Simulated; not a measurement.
# linear Li chain: one bond drawn out, part 5 of 5

Wanted: the passage from contact to tunnelling in a linear Li chain.

DFT PBE, plane waves, PAW; relaxation of a chain's period (the session's first sound run).

So far, conductance of the junction (G₀): step 4 (the open system, stretch of the bond -0.2 Å, k-mesh 1×1×4) 0.997; step 9 (stretch of the bond 1.8 Å, k-mesh 1×1×3) 0.622; step 11 (stretch of the bond 2.5 Å, k-mesh 1×1×3) 0.355; step 12 (stretch of the bond 3.3 Å, k-mesh 1×1×3) 0.136; step 13 (stretch of the bond 4.2 Å, k-mesh 1×1×3) 0.0375.

### 16. A varied input

This step: DFT PBE, plane waves, PAW; transmission of a junction in a chain; changed: basis.ecutwfc = "36.7 Ry", hamiltonian.dispersion = "d3bj".

The atoms of the transmission run (1.2 Å) are kept and the input is varied, to see whether the result depends on it.

input.yaml reads:

```yaml
crystal:
  lattice:
    - [7.5, 0.0, 0.0]
    - [0.0, 7.5, 0.0]
    - [0.0, 0.0, 40.3483893765]
  atoms:
    - { symbol: Li, position: [0.5, 0.5, 0.0] }
    - { symbol: Li, position: [0.5, 0.5, 0.07463531] }
    - { symbol: Li, position: [0.5, 0.5, 0.149270621] }
    - { symbol: Li, position: [0.5, 0.5, 0.223905931] }
    - { symbol: Li, position: [0.5, 0.5, 0.298541242] }
    - { symbol: Li, position: [0.5, 0.5, 0.373176552] }
    - { symbol: Li, position: [0.5, 0.5, 0.477552827] }
    - { symbol: Li, position: [0.5, 0.5, 0.552188137] }
    - { symbol: Li, position: [0.5, 0.5, 0.626823448] }
    - { symbol: Li, position: [0.5, 0.5, 0.701458758] }
    - { symbol: Li, position: [0.5, 0.5, 0.776094069] }
    - { symbol: Li, position: [0.5, 0.5, 0.850729379] }
    - { symbol: Li, position: [0.5, 0.5, 0.92536469] }
kpoints:
  mp_grid: { grid: [1, 1, 3] }
scf:
  occupations: { method: fermi_dirac, width: 0.05 }
hamiltonian:
  xc: pbe
  dispersion: d3bj
output:
  transmission:
    e_range: [-2, 2]
    de: 0.035
    kmesh: [1, 1]
    reduced_basis: true
    leads: [[12, 0]]
  dos: { projected: true, e_range: [-4, 3] }
  write_potential: true
  write_density: true
  volumetric_format: npy
basis:
  ecutwfc: "36.7 Ry"
```

Launch:

```sh
$ dft run input.yaml --threads 4 --pin off --max-ram 8192MiB --backend cpu --events-out ev --progress --plain --runs-dir out
```

Numbers of over 12 decimals in the logs are rounded to 6 here.

What it wrote:

```text
[...]
Crystal: 13 atoms, lattice volume = 2269.597 Å³
Basis set: ecut = 499.328938 eV, 57667 PW (Γ)
Bands: 33, of which v1, the nominal top of the filled ones, is band 20 counted from 1 (19 counted from 0)
Symmetry: 16 space group operations
[...]
k-points: 2 of 3
[...]
SCF iter   1: F=—  HF=-2648.551168 eV  |F-HF|=—  |Δ(HF+E_count)|=         —  Δρ=1.03e-3  dr2=5.85e-1  ethr=1.77e-3  ⟨swp⟩=19.5  Hψ=557  notcnv=0
[...]
SCF iter   8: F=-2648.511771 eV  HF=-2648.511771 eV  |F-HF|=3.45e-9  |Δ(HF+E_count)|=   1.58e-7  Δρ=6.43e-7  dr2=3.52e-8  ethr=2.56e-10  ⟨swp⟩=12.5  Hψ=294  notcnv=0
SCF 1 converged in 8 iterations: F = -2648.511771 eV  dr2 = 3.52e-8
[...]
transmission: 56 of 336 steps passed
transmission: 112 of 336 steps passed
[...]
transmission: 336 of 336 steps passed
[...]
SCF converged after 8 iterations
Free energy (F): -2648.511771 eV
[...]
Internal energy: -2648.432959 eV  (E = F + TS)
E sigma→0 (E₀):  -2648.472365 eV
Entropy (-TS):   -0.078812 eV (-6.062 meV/atom)
Fermi energy:    -2.786277 eV
[...]
--- Band table (eV) ---
  k-point 0: bands = [... 16 lower, -3.2675, -3.2055, -2.9206, -2.8644, -2.4746, -2.4009, -1.9389, -1.8993, ... 9 higher]
  k-point 1: bands = [... 16 lower, -3.3176, -3.1399, -3.0146, -2.7567, -2.5970, -2.2700, -2.0886, -1.7535, ... 9 higher]
--- Transmission ---
  basis      : 593 plane waves across, 56 finite elements along
  points     : 1, standing for a mesh of 1 x 1
[...]
filled         : 3.7 meV over the level at which it is neutral
    channels       : 1.000000e0 a spin
[...]
junction   : crystal 0 to crystal 0, -1.51 to 35.83 Å
    transmission   : 8.313521e-1 a spin
[...]
conductance    : 1.1415e14 S/m² at 300 K (1.1413e14 on every other energy)
[...]
resistance     : 1.5004e-3 Ω µm² beyond half of each lead's own
```

Elapsed: 19 s, on 4 threads of AMD EPYC 9R14 (Zen 4), shared host; peak memory 2.1 GiB; 66 s of CPU time.

This step gave:

* energy at zero smearing: -2648.4724 eV
* transmission at the energy nearest the Fermi level, one spin: 0.8314
* step of the lead's Hamiltonian: 3.2 meV
* conductance of the junction: 0.8287 G₀

Table of transmission, one spin by energy, zero at the Fermi level:

```
energy (eV)  transmission, one spin
      -2.00                       0
      -1.90                       0
      -1.79                       0
      -1.69                       0
      -1.58                       0
      -1.48                       0
      -1.37                       0
      -1.23                       0
      -1.12                       0
      -1.02                       0
      -0.92                       0
      -0.81                       0
      -0.70                   0.240
      -0.60                   0.441
      -0.49                   0.566
      -0.39                   0.635
      -0.28                   0.709
      -0.18                   0.783
      -0.07                   0.825
      -0.01                   0.831
       0.07                   0.826
       0.17                   0.809
       0.28                   0.800
       0.38                   0.807
       0.48                   0.828
       0.59                   0.858
       0.69                   0.891
       0.80                   0.923
       0.91                   0.952
       1.01                   0.979
       1.11                   0.998
       1.15                   1.000
       1.22                   0.990
       1.36                   0.658
       1.47                       0
       1.57                       0
       1.68                       0
       1.78                  0.0360
       1.89                   0.775
       1.99                    1.05
```

It took 19 s against 15 s for the run it varies, and the conductance is 0.829 G₀ against 0.829 G₀.

The transmission at the energy nearest the Fermi level, one spin, channels at the energy nearest the Fermi level, one spin, step of the lead's Hamiltonian and conductance of the lead as this run defines it stay within 0.2 % plus 0.001 of the run it varies.

### 17. What came out

| Item | Value |
| --- | --- |
| conductance, bond stretched by -0.2 Å | 0.997 G₀ |
| conductance, bond stretched by 0.3 Å | 0.991 G₀ |
| conductance, bond stretched by 0.7 Å | 0.944 G₀ |
| conductance, bond stretched by 1.2 Å | 0.829 G₀ |
| conductance, bond stretched by 1.8 Å | 0.622 G₀ |
| conductance, bond stretched by 2.5 Å | 0.355 G₀ |
| conductance, bond stretched by 3.3 Å | 0.136 G₀ |
| conductance, bond stretched by 4.2 Å | 0.0375 G₀ |
| mean slope of −ln G over the 4 widest gaps | 1.18 per Å, one decade in 1.95 Å |

What this shows: The conductance falls from 0.997 G₀ to 0.0375 G₀ as the bond goes from -0.2 to 4.2 Å of stretch. The fit over the 4 widest gaps begins near contact or bends, so its slope of 1.18 per Å is a mean and no vacuum decay constant. The other bonds were kept at the relaxed length, so the jump to contact of a real chain is absent. Transport is coherent and elastic here: the atoms are frozen, so scattering by vibrations plays no part. A cell with an odd number of electrons ran without spin; a level of the scatterer near the Fermi level could split if spin were allowed. The lead's cell of one atom keeps the chain straight and evenly spaced; a zigzag or dimerised form may lie lower.

[Logs are printed without paths, hosts, clocks, repeated set-up lines and the standing remarks that a program may print on its own settings, such as how far it seeks lower states.]

[Hosts, paths, dates, database ids (printed as entryN), source tags and the programs' standing remarks are cut or masked in the printed files.]
